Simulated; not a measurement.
# Se_i (6-fold void) (+1) in a 72-atom cell of CdSe (P6_3mc)

How does the lattice of CdSe (P6_3mc) respond to Se_i (6-fold void) at charge +1, and which states lie at the filling edge? The model is a cell of 72 host atoms with 1 Se put in.

Method: plane-wave PAW DFT, r2SCAN; relaxation and single points of a defect supercell at fixed charge in a uniform background.

## (1) The structure

The cell holds 73 atoms: 36 Cd and 37 Se. Cell: a = 13.023 Å, b = 13.023 Å, c = 14.159 Å, α = 90.0°, β = 90.0°, γ = 120.0°. It derives from CdSe (space group P6_3mc). Nearest the centre at fractional (0.667, 0.667, 0.344): Se73 at 0.00 Å, Cd66 at 2.84 Å, Se68 at 2.84 Å, Se44 at 2.84 Å, Cd42 at 2.84 Å, Cd34 at 2.84 Å, Se36 at 2.84 Å, Se67 at 3.34 Å. The cell carries charge +1.

Structure file:

```xyz
73
Lattice="13.0227 0.0000 0.0000 -6.5113 11.2780 0.0000 0.0000 0.0000 14.1593" Properties=species:S:1:pos:R:3 pbc="T T T"
Cd    0.0000    2.5062    0.0004
Cd    2.1704    1.2531    3.5402
Se    0.0000    2.5062    2.6615
Se    2.1704    1.2531    6.2014
Cd    0.0000    2.5062    7.0801
Cd    2.1704    1.2531   10.6199
Se    0.0000    2.5062    9.7412
Se    2.1704    1.2531   13.2810
Cd   -2.1704    6.2655    0.0004
Cd    0.0000    5.0124    3.5402
Se   -2.1704    6.2655    2.6615
Se    0.0000    5.0124    6.2014
Cd   -2.1704    6.2655    7.0801
Cd    0.0000    5.0124   10.6199
Se   -2.1704    6.2655    9.7412
Se    0.0000    5.0124   13.2810
Cd   -4.3409   10.0249    0.0004
Cd   -2.1704    8.7718    3.5402
Se   -4.3409   10.0249    2.6615
Se   -2.1704    8.7718    6.2014
Cd   -4.3409   10.0249    7.0801
Cd   -2.1704    8.7718   10.6199
Se   -4.3409   10.0249    9.7412
Se   -2.1704    8.7718   13.2810
Cd    4.3409    2.5062    0.0004
Cd    6.5113    1.2531    3.5402
Se    4.3409    2.5062    2.6615
Se    6.5113    1.2531    6.2014
Cd    4.3409    2.5062    7.0801
Cd    6.5113    1.2531   10.6199
Se    4.3409    2.5062    9.7412
Se    6.5113    1.2531   13.2810
Cd    2.1704    6.2655    0.0004
Cd    4.3409    5.0124    3.5402
Se    2.1704    6.2655    2.6615
Se    4.3409    5.0124    6.2014
Cd    2.1704    6.2655    7.0801
Cd    4.3409    5.0124   10.6199
Se    2.1704    6.2655    9.7412
Se    4.3409    5.0124   13.2810
Cd    0.0000   10.0249    0.0004
Cd    2.1704    8.7718    3.5402
Se    0.0000   10.0249    2.6615
Se    2.1704    8.7718    6.2014
Cd    0.0000   10.0249    7.0801
Cd    2.1704    8.7718   10.6199
Se    0.0000   10.0249    9.7412
Se    2.1704    8.7718   13.2810
Cd    8.6818    2.5062    0.0004
Cd   10.8522    1.2531    3.5402
Se    8.6818    2.5062    2.6615
Se   10.8522    1.2531    6.2014
Cd    8.6818    2.5062    7.0801
Cd   10.8522    1.2531   10.6199
Se    8.6818    2.5062    9.7412
Se   10.8522    1.2531   13.2810
Cd    6.5113    6.2655    0.0004
Cd    8.6818    5.0124    3.5402
Se    6.5113    6.2655    2.6615
Se    8.6818    5.0124    6.2014
Cd    6.5113    6.2655    7.0801
Cd    8.6818    5.0124   10.6199
Se    6.5113    6.2655    9.7412
Se    8.6818    5.0124   13.2810
Cd    4.3409   10.0249    0.0004
Cd    6.5113    8.7718    3.5402
Se    4.3409   10.0249    2.6615
Se    6.5113    8.7718    6.2014
Cd    4.3409   10.0249    7.0801
Cd    6.5113    8.7718   10.6199
Se    4.3409   10.0249    9.7412
Se    6.5113    8.7718   13.2810
Se    4.3409    7.5187    4.8708
```

Screening for the image-charge correction: ε∞ = (8.02, 8.02, 8.09), ε0 = (11.43, 11.43, 12.09), computed on the host (DFPT, PBEsol, on the r2SCAN cell), and a cell off the functional's own equilibrium shifts the ionic part.

The cell's shortest repeat is 13.0 Å.

The total moment is held at 1 μB.

## (2) Relaxing the atoms, r2SCAN

Random displacements of about 0.05 Å break the site symmetry at the start, so that the relaxation can reach a distorted minimum if there is one. Forces are taken at one point at (¼, ¼, ¼). The cell holds 1 electron fewer than the neutral one, with a uniform background that keeps it neutral on the whole. The electron count is odd, so at least one spin is unpaired; this run locks the moment at 1 μB.

qp1_M1.relax/input.yaml reads:

```yaml
crystal:
  lattice:
    - [4.34089839, 0.0, 0.0]
    - [-2.17044919, 3.75932828, 0.0]
    - [0.0, 0.0, 7.07966347]
  atoms:
    - { symbol: Cd, position: [0.33333333, 0.66666667, 5.722e-05] }
    - { symbol: Cd, position: [0.66666667, 0.33333333, 0.50005722] }
    - { symbol: Se, position: [0.33333333, 0.66666667, 0.37594278] }
    - { symbol: Se, position: [0.66666667, 0.33333333, 0.87594278] }
  supercell: [3, 3, 2]
  defects:
    - { interstitial: { symbol: Se, position: [0.666667, 0.666667, 0.344] } }
total_charge: 1
basis:
  ecutwfc: 500
  xc_grid: 2
hamiltonian:
  xc: r2scan
  pseudopotentials: { kind: paw, paw: { folder: soft_1 } }
kpoints:
  mp_grid: { grid: [1, 1, 1], shift: [0.25, 0.25, 0.25] }
magnetization:
  spin_polarized: true
  initial_magnetization: 1
  spin_locking: { lock_magnetization: hard }
scf:
  occupations: { method: fixed }
  max_iter: 80
output:
  forces: true
  charged_corrections:
    epsilon: [8.02, 8.02, 8.09]
    static_epsilon: [11.43, 11.43, 12.09]
relax:
  f_tol: 0.02
  max_steps: 80
  random_displacement: { amplitude: 0.05, seed: 6056 }
checkpoint:
  write: "../qp1_M1.relax.run"
  compress: false
  write_wavefunctions: true
  write_every: 100000
```

On the command line:

```
dft run input.yaml --threads 32 --pin off --max-ram 56524MiB --backend cuda --events-out ev --progress --plain --runs-dir out --max-vram 78GiB
```

Output:

```text
[... repeated set-up lines and file paths are left out, and long positions are rounded to six places ...]
Warning: This run holds its total moment fixed (magnetization.spin_locking.lock_magnetization: hard) and mixes its density by anderson or broyden (scf.mixing.algorithm, typed or taken by auto). Slabs  [...]
Engine: dft, aarch64-unknown-linux-gnu
[...]
Pseudopotential: Cd, paw, valence charge 20, recommended cutoff 500 eV (meta_gga), soft_1/Cd.paw
Pseudopotential: Se, paw, valence charge 16, recommended cutoff 500 eV (meta_gga), soft_1/Se.paw
Functional definition: r2SCAN
[...]
Crystal: 73 atoms, lattice volume = 2079.577 Å³
Basis set: ecut = 500 eV, 52785 PW (Γ), exchange–correlation on 192×192×216 points (8 copies of the dense FFT grid, shifted against one another)
[...]
SCF iter  14: F=—  HF=-500407.206918 eV  |F-HF|=—  |Δ(HF+E_count)|=   7.77e-3  Δρ=3.96e-4 (↑3.47e-4 ↓3.96e-4)  dr2=4.40e-3  dr2_τ=9.46e-5  dr2_m=2.05e-3  M=1.000 μB ∫|m|=2.288 μB  β_m=1.20  ethr=8.37e [...]
[...]
SCF 1 converged in 26 iterations: F = -500407.226227 eV  dr2 = 1.32e-7
[...]
relax step   1: F+E_penalty+E_count = -500407.22622671 eV  Δ(F+E_penalty+E_count) = +0.000e0 eV  max|allowed force component| = 8.121e-1 eV/Å  Δτ_max = 0.0000 Å  (26 SCF iters, dr2 threshold 1.00e-5 e [...]
[... the SCF cycles and remarks between the steps are left out from here to the last step ...]
relax step   9: F+E_penalty+E_count = -500409.11859921 eV  Δ(F+E_penalty+E_count) = -1.648e-1 eV  max|allowed force component| = 5.923e-1 eV/Å  Δτ_max = 0.2000 Å  (9 SCF iters, dr2 threshold 1.00e-4 e [...]
relax step  11: F+E_penalty+E_count = -500409.40788112 eV  Δ(F+E_penalty+E_count) = -1.226e-1 eV  max|allowed force component| = 2.252e-1 eV/Å  Δτ_max = 0.2000 Å  (10 SCF iters, dr2 threshold 1.00e-4  [...]
[...]
relax step  17: F+E_penalty+E_count = -500409.55664767 eV  Δ(F+E_penalty+E_count) = -1.773e-3 eV  max|allowed force component| = 2.053e-2 eV/Å  Δτ_max = 0.0419 Å  (10 SCF iters, accepted)
[...]
SCF converged after 2 iterations
[...]
```

Wall time 59 s (1 × NVIDIA GB200 with 32 threads of Arm Neoverse V2, shared host); peak memory 6.7 GiB.

Relaxation path:

| step | energy less that of the first step (eV) | largest force component (eV/Å) |
| --- | --- | --- |
| 1 | 0.0000 | 0.8121 |
| 2 | -0.7661 | 0.4146 |
| 3 | -0.9586 | 0.1609 |
| 4 | -1.0196 | 0.4107 |
| 5 | -1.2642 | 0.5773 |
| 6 | -1.4140 | 0.6651 |
| 7 | -1.5781 | 0.5228 |
| 8 | -1.7275 | 0.4228 |
| 9 | -1.8924 | 0.5923 |
| 10 | -2.0591 | 0.4403 |
| 11 | -2.1817 | 0.2253 |
| 12 | -2.2594 | 0.1558 |
| 13 | -2.3105 | 0.0775 |
| 14 | -2.3170 | 0.0961 |
| 15 | -2.3286 | 0.0421 |
| 16 | -2.3281 | 0.0484 |
| 17 | -2.3304 | 0.0205 |
| 18 | -2.3309 | 0.0071 |

Relaxation step 16 was tried and not accepted.

The atoms that moved most (Å, from the sites as typed, ahead of the random displacement, the mean shift of all atoms taken out):

| atom | dx | dy | dz | length |
| --- | --- | --- | --- | --- |
| Se73 | -1.000 | 0.794 | 0.929 | 1.579 |
| Se44 | -1.163 | -0.437 | -0.421 | 1.311 |
| Cd42 | 0.051 | -0.068 | -0.508 | 0.515 |
| Cd69 | 0.263 | 0.143 | 0.175 | 0.346 |
| Cd45 | -0.249 | 0.153 | 0.183 | 0.344 |
| Cd37 | 0.038 | -0.337 | 0.056 | 0.344 |
| Se35 | 0.033 | -0.121 | -0.095 | 0.157 |
| Se36 | 0.099 | -0.100 | -0.016 | 0.141 |

The largest force component ends at 0.0071 eV/Å, within the tolerance of 0.02 eV/Å. The energy fell by 2.33 eV, counted from the randomly displaced start.

Neighbours of Se73 at the end:

| atom | distance (Å) |
| --- | --- |
| Se44 | 2.333 |
| Cd69 | 2.675 |
| Cd37 | 2.958 |
| Cd42 | 3.011 |
| Se68 | 3.331 |
| Se36 | 3.594 |
| Se67 | 3.810 |
| Cd66 | 3.976 |
| Cd61 | 4.029 |

Among the atoms that came to bonding distance: Se44–Se73 2.33 Å (from 2.84).

## (3) Single point

The relaxed structure is kept and the sampling changed to a 2×2×2 shifted mesh. This run also reports how far each state near the gap is spread, and the spin density at the nuclei.

The sampling is now a 2×2×2 shifted mesh.

qp1_M1.point/input.yaml reads:

```yaml
crystal:
  checkpoint: "../qp1_M1.relax.run"
  host: checkpoint
total_charge: 1
basis:
  ecutwfc: 500
  xc_grid: 2
hamiltonian:
  xc: r2scan
  pseudopotentials: { kind: paw, paw: { folder: soft_1 } }
kpoints:
  mp_grid: { grid: [2, 2, 2], shift: [0.5, 0.5, 0.5] }
magnetization:
  spin_polarized: true
  initial_magnetization: 1
  spin_locking: { lock_magnetization: hard }
scf:
  occupations: { method: fermi_dirac, width: 0.01 }
  max_iter: 80
output:
  forces: true
  eigenvalues: true
  charged_corrections:
    epsilon: [8.02, 8.02, 8.09]
    static_epsilon: [11.43, 11.43, 12.09]
    defect_position: [0.666667, 0.666667, 0.344]
  eigenstates: { localisation: true }
  populations: true
  efg: {}
  band_densities: [{ bands: [v1, v1] }, { bands: [c1, c1] }]
  write_density: true
  write_potential: true
  volumetric_format: npy
checkpoint:
  read: "../qp1_M1.relax.run"
  write: "../qp1_M1.point.run"
  compress: false
  write_wavefunctions: false
  write_every: 100000
```

Output:

```text
[...]
crystal.checkpoint: the structure is that of <dir>, a `relax` run, at its step 18: its result, under r2scan at a charge of 1 e; 73 atoms read, 0 with a starting moment; crystal.structure_sha256 for th [...]
Cd: output.efg is read without spin–orbit coupling, which moves field gradients at and beside such atoms by some per cent and up to a factor of two; PAW files take it under magnetization.noncollinear  [...]
[...]
Crystal: 73 atoms, lattice volume = 2079.577 Å³
Basis set: ecut = 500 eV, 52785 PW (Γ), exchange–correlation on 192×192×216 points (8 copies of the dense FFT grid, shifted against one another)
[...]
k-points: 4 of 8 (time reversal used)
[...]
SCF iter   1: F=—  HF=-500408.617010 eV  |F-HF|=—  |Δ(HF+E_count)|=         —  Δρ=4.44e-4 (↑3.64e-4 ↓4.44e-4)  dr2=1.51e-2  dr2_τ=5.44e-5  dr2_m=2.87e-4  M=1.000 μB ∫|m|=1.189 μB  β_m=1.20  ethr=1.20e [...]
[...]
SCF 1 converged in 11 iterations: F = -500408.644796 eV  dr2 = 2.87e-8
[...]
SCF converged after 11 iterations
[...]
--- Löwdin populations: 73 sites ---
[...]
spilling = 0.004845 (of n_electrons = 1311.000000)
--- Band densities, each state counted as filled ---
[...]
```

Run time: 30 s. Hardware: 1 × NVIDIA GB200 with 32 threads; peak memory 8.7 GiB; 7.1 min of CPU time.

Under r2SCAN at a 2×2×2 shifted mesh the largest force component on this structure is 0.04 eV/Å.

From eigenstates.tsv, first k-point; energies on the run's zero. The participation number counts the atoms that a state is spread over, of 73; bands count from 0.

| spin | band | energy (eV) | occupation | participation | largest share on | share |
| --- | --- | --- | --- | --- | --- | --- |
| down | 649 | 6.343 | 1.00 | 43.5 | Se48 | 0.05 |
| down | 650 | 6.370 | 1.00 | 48.6 | Se40 | 0.04 |
| down | 651 | 6.378 | 1.00 | 45.1 | Se19 | 0.04 |
| down | 652 | 6.510 | 1.00 | 49.9 | Se56 | 0.03 |
| down | 653 | 6.542 | 1.00 | 48.9 | Se44 | 0.03 |
| down | 654 | 6.636 | 1.00 | 13.5 | Se44 | 0.18 |
| down | 655 | 7.207 | 0.00 | 4.5 | Se44 | 0.34 |
| down | 656 | 9.090 | 0.00 | 72.1 | Cd46 | 0.02 |
| down | 657 | 9.548 | 0.00 | 27.1 | Se44 | 0.11 |
| down | 658 | 9.648 | 0.00 | 62.6 | Cd37 | 0.04 |
| down | 659 | 9.854 | 0.00 | 21.0 | Se44 | 0.14 |
| up | 650 | 6.359 | 1.00 | 46.5 | Se72 | 0.04 |
| up | 651 | 6.371 | 1.00 | 39.9 | Se19 | 0.05 |
| up | 652 | 6.475 | 1.00 | 21.1 | Se73 | 0.13 |
| up | 653 | 6.509 | 1.00 | 44.3 | Se44 | 0.06 |
| up | 654 | 6.555 | 1.00 | 35.3 | Se44 | 0.08 |
| up | 655 | 6.612 | 1.00 | 16.4 | Se44 | 0.16 |
| up | 656 | 9.082 | 0.00 | 72.1 | Cd37 | 0.02 |
| up | 657 | 9.472 | 0.00 | 12.3 | Se44 | 0.18 |
| up | 658 | 9.636 | 0.00 | 58.4 | Cd37 | 0.04 |
| up | 659 | 9.790 | 0.00 | 29.6 | Se44 | 0.11 |
| up | 660 | 9.944 | 0.00 | 64.4 | Cd42 | 0.03 |

Under r2SCAN at the first k-point of a 2×2×2 shifted mesh, the highest filled state is spin down, spread over 14 of 73 atoms, and the lowest empty one, 0.57 eV above it, is spin down, spread over 5 of 73 atoms.

The largest moments in the atoms' spheres: Se44 0.21, Se73 0.19, Se36 0.04, Se12 0.04, Se43 0.03, Se67 0.02 μB.

Isotropic hyperfine couplings from the contact spin densities (Fermi contact term with core polarisation, no dipolar part), the largest:

| atom | isotope | distance from the centre (Å) | contact spin density (e/Å³) | A (MHz) |
| --- | --- | --- | --- | --- |
| Cd37 | 111Cd | 3.50 | -0.906 | 127.8 |
| Cd42 | 111Cd | 3.04 | -0.469 | 66.2 |
| Se44 | 77Se | 3.55 | 0.477 | 60.6 |
| Se73 | 77Se | 1.58 | 0.462 | 58.6 |
| Se36 | 77Se | 2.92 | 0.426 | 54.1 |
| Se12 | 77Se | 5.26 | 0.424 | 53.8 |
| Cd45 | 111Cd | 5.82 | -0.324 | 45.7 |
| Cd69 | 111Cd | 3.57 | -0.310 | 43.7 |
| Se43 | 77Se | 5.51 | 0.280 | 35.6 |
| Se67 | 77Se | 3.41 | 0.240 | 30.5 |

## (4) Outcome

| Item | Value |
| --- | --- |
| charge | +1 |
| total moment | 1.00 μB, locked in the input |
| energy gained in the first finished relaxation of this state as set up | 2.33 eV, from the start as set up |
| largest displacement from the places given at the start | 1.58 Å |
| neighbours of Se73 | Se 2.33, Cd 2.67, Cd 2.96, Cd 3.01, Se 3.33, Se 3.59 Å |
| highest filled state at the first k-point | spin down, spread over 14 of 73 atoms |
| lowest empty state at the first k-point | 0.57 eV above it, spin down, spread over 5 of 73 atoms |
| largest contact hyperfine coupling | 128 MHz (111Cd, Cd37) |

At charge +1 the cell relaxes by 2.33 eV from its start (a figure that depends in part on that start) in its first finished relaxation; after the last one (r2SCAN) atoms stand up to 1.58 Å from the places given at the start; at the first k-point the highest filled state is spread over 14 of 73 atoms and the lowest empty one lies 0.57 eV above it. The energy fell by 2.331 eV from the randomly displaced start; against the sites as typed, Se73 ends farthest off, by 1.58 Å, once the mean shift is taken out. Se73 ends 1.58 Å from where it was put, so the defect's name tells the start alone. Limits: r2SCAN makes the gap too small and tends to spread out bound carriers; spin–orbit coupling, which can matter with heavy atoms, is left out.

[Logs are printed without paths, hosts, clocks, repeated set-up lines and the standing remarks that a program may print on its own settings, such as how far it seeks lower states.]

[Hosts, paths, dates, database ids (printed as entryN), source tags and the programs' standing remarks are cut or masked in the printed files.]

[A defect's name tells the site on which it was built; relaxed atoms can leave that site.]

[For some hosts the program warned that the k-mesh of the response run may be too coarse for force constants and the static dielectric constant; such warnings are not shown here.]
